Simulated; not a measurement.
# Simulated STM of 1T-CrO2, 2 layers, AB, part 2 of 2

Wanted: filled- and empty-state images of 1T-CrO2, 2 layers, AB.

Plane-wave DFT, r2SCAN-D4, built-in PAW (the session's first sound run).

So far. Step 2 (Relaxation): The lattice constant a goes from 2.784 to 2.875 Å.

### Step 3. Band densities for the images (continued)

Spin density in the ca plane at fractional y = 0.000, with atoms of Cr and O within 0.2 Å of it.

Ten even steps from '0' (-0.2 e/Å³) to '9' (2.9 e/Å³), each cell a mean:
```
00000000000000000000013762000000000000000000
00000000000000000000001221000000000000000000
00000000000000000000000000000000000000000000
00000000000000000000000000000000000100000000
00000000000000000000000000000000000100000000
00000000000000000000000110000000000000000000
00000000000000000000002431000000000000000000
00000000000000000000014983100000000000000000
```
Columns run along c (16.0 Å, from fractional 0.04 to 0.73 of the cell), rows up along a (2.9 Å). Atoms in or near the plane, at fractional coordinates: Cr at (0.40, 0.00), O at (0.55, 0.00).

Band density in the ca plane at fractional y = 0.000, with atoms of Cr and O within 0.2 Å of it.

Values in Å⁻³, 5 rows by 16 columns, each cell a mean:
```
0.0 0.0 0.0 0.0 0.0 0.0 0.0 0.0 0.7 0.2 0.0 0.1 0.1 0.0 0.0 0.0
0.0 0.0 0.0 0.0 0.0 0.0 0.0 0.0 0.1 0.0 0.0 0.0 0.0 0.0 0.0 0.0
0.0 0.0 0.0 0.0 0.0 0.0 0.0 0.0 0.0 0.0 0.0 0.0 0.1 0.0 0.0 0.0
0.0 0.0 0.0 0.0 0.0 0.0 0.0 0.0 0.2 0.0 0.0 0.0 0.0 0.0 0.0 0.0
0.0 0.0 0.0 0.0 0.0 0.0 0.0 0.1 1.1 0.2 0.0 0.1 0.1 0.0 0.0 0.0
```
Columns run along c (16.0 Å, from fractional 0.04 to 0.73 of the cell), rows up along a (2.9 Å). Atoms in or near the plane, at fractional coordinates: Cr at (0.40, 0.00), O at (0.55, 0.00).

Band density in the ca plane at fractional y = 0.000, with atoms of Cr and O within 0.2 Å of it.

Values in Å⁻³, 5 rows by 16 columns, each cell a mean:
```
0.0 0.0 0.0 0.0 0.0 0.0 0.0 0.1 0.9 0.2 0.0 0.2 0.3 0.0 0.0 0.0
0.0 0.0 0.0 0.0 0.0 0.0 0.0 0.0 0.1 0.0 0.0 0.0 0.1 0.1 0.0 0.0
0.0 0.0 0.0 0.0 0.0 0.0 0.0 0.0 0.0 0.0 0.0 0.0 0.1 0.1 0.0 0.0
0.0 0.0 0.0 0.0 0.0 0.0 0.0 0.0 0.2 0.1 0.0 0.1 0.1 0.0 0.0 0.0
0.0 0.0 0.0 0.0 0.0 0.0 0.0 0.1 1.4 0.3 0.0 0.4 0.5 0.0 0.0 0.0
```
Columns run along c (16.0 Å, from fractional 0.04 to 0.73 of the cell), rows up along a (2.9 Å). Atoms in or near the plane, at fractional coordinates: Cr at (0.40, 0.00), O at (0.55, 0.00).

By hand: a state at energy E under a flat barrier decays with κ = 0.512 √(barrier in eV) Å⁻¹. For the window at +0.8 V the mean barrier is 7.53 − (+0.40) = 7.13 eV, so κ = 1.37 Å⁻¹ for states at the zone centre; the fit gives 1.50 Å⁻¹. It is larger, as for states with momentum along the surface, which decay faster.

Over the biases and setpoints the corrugation runs from 0.059 to 0.41 Å.

### Step 4. The same run with other settings

A run with a changed input: it repeats the earlier run that gave the images with kpoints.mp_grid.grid from [24, 24, 1] to [6, 6, 1]; its output block differs too.

input.yaml reads:

```yaml
crystal:
  lattice:
    - [2.8752177121, 0.0, 0.0]
    - [-1.4376088561, 2.4900115801, 0.0]
    - [0.0, 0.0, 23.308162309]
  atoms:
    - { symbol: O, position: [0.6666666667, 0.3333333333, 0.3646791149], spin: -0.09 }
    - { symbol: Cr, position: [0.0, 0.0, 0.4049123273], spin: 1.83 }
    - { symbol: O, position: [0.3333333333, 0.6666666667, 0.4450646155], spin: -0.1 }
    - { symbol: O, position: [0.0, 0.0, 0.5549353845], spin: -0.1 }
    - { symbol: Cr, position: [0.3333333333, 0.6666666667, 0.5950876727], spin: 1.83 }
    - { symbol: O, position: [0.6666666667, 0.3333333333, 0.6353208851], spin: -0.09 }
magnetization:
  spin_polarized: true
kpoints:
  mp_grid: { grid: [6, 6, 1] }
hamiltonian:
  xc: r2scan
  dispersion: d4
scf:
  occupations: { method: fermi_dirac, width: 0.05 }
  convergence: { dr2_threshold: 1.0e-09 }
  n_extra_bands: 13
efield:
  axis: 3
  dipole_correction: true
  ramp_position: 0.97
  ramp_width: 0.06
output:
  band_densities: [{ e_range: [-2.0, 0] }, { e_range: [0, 2.0] }]
  write_potential: true
  write_density: true
  volumetric_format: npy
```

Started as:

```bash
> dft run input.yaml --threads 4 --pin off --max-ram 6144MiB --backend cpu --events-out ev --progress --plain --runs-dir out
```

It took 17 s on 4 threads of Arm Neoverse V2, shared host; peak memory 0.86 GiB.

| quantity | this run | earlier run | difference |
| --- | --- | --- | --- |
| work function, upper face (eV) | 7.455 | 7.529 | -0.074 |
| total moment (μB) | 4.000 | 4.000 | -5.1e-13 |
| decay constant at -2 V (Å⁻¹) | 1.610 | 1.616 | -0.0057 |
| corrugation at -2 V, setpoint from 2.5 Å (Å) | 0.3073 | 0.3379 | -0.031 |
| corrugation at -2 V, setpoint from 2.5 Å, polarised tip (Å) | 0.3104 | 0.3403 | -0.030 |
| decay constant at +2 V (Å⁻¹) | 1.463 | 1.463 | 4.5e-4 |
| corrugation at +2 V, setpoint from 2.5 Å (Å) | 0.3615 | 0.3483 | 0.013 |

What moves beyond 0.01 in its unit (for the dipole 0.5 % and 5e-5 e·Å, for corrugations under 0.1 Å a tenth of their size): work function, upper face (-0.0744 eV), corrugation at -2 V, setpoint from 2.5 Å (-0.0306 Å), corrugation at -2 V, setpoint from 2.5 Å, polarised tip (-0.0299 Å) and corrugation at +2 V, setpoint from 2.5 Å (+0.0133 Å).

The change shows in the results, which are not taken further.

### Step 5. Results

```json
{
 "work function": "7.53 eV",
 "filled states, sample bias -0.8 V, setpoint the mean density at 2.5 Å": "corrugation 0.41 Å, highest over O",
 "filled states, sample bias -0.8 V, setpoint the mean density at 4 Å": "corrugation 0.13 Å, highest over O",
 "filled states, sample bias -2 V, setpoint the mean density at 2.5 Å": "corrugation 0.34 Å, highest over O",
 "filled states, sample bias -2 V, setpoint the mean density at 4 Å": "corrugation 0.087 Å, highest over O",
 "filled states, sample bias -3 V, setpoint the mean density at 2.5 Å": "corrugation 0.36 Å, highest over O",
 "filled states, sample bias -3 V, setpoint the mean density at 4 Å": "corrugation 0.098 Å, highest over O",
 "empty states, sample bias +0.8 V, setpoint the mean density at 2.5 Å": "corrugation 0.37 Å, highest over O",
 "empty states, sample bias +0.8 V, setpoint the mean density at 4 Å": "corrugation 0.085 Å, highest over O",
 "empty states, sample bias +2 V, setpoint the mean density at 2.5 Å": "corrugation 0.35 Å, highest over O",
 "empty states, sample bias +2 V, setpoint the mean density at 4 Å": "corrugation 0.071 Å, highest over O",
 "empty states, sample bias +3 V, setpoint the mean density at 2.5 Å": "corrugation 0.25 Å, highest over O",
 "empty states, sample bias +3 V, setpoint the mean density at 4 Å": "corrugation 0.059 Å, highest over O"
}
```

The bright spots lie over O in the filled states and over O in the empty states, with corrugations from 0.059 to 0.41 Å. Between 3 and 5 Å the density falls as exp(−2κz) with κ from 1.42 to 1.64 Å⁻¹, so the current drops by a factor of 17 to 26 per ångström. A spin-polarised tip changes the corrugation; over all biases run the largest change is from 0.25 to 0.29 Å. The Tersoff-Hamann model takes an s-wave tip and leaves out forces between tip and sample. Images nearer than 3 Å are at the edge of what it can describe. The magnetic order is the one reached from the typed start; other orders were not compared.

[Logs are printed without paths, hosts, clocks, repeated set-up lines and the standing remarks that a program may print on its own settings, such as how far it seeks lower states.]

[Hosts, paths, dates, database ids (printed as entryN), source tags and the programs' standing remarks are cut or masked in the printed files.]
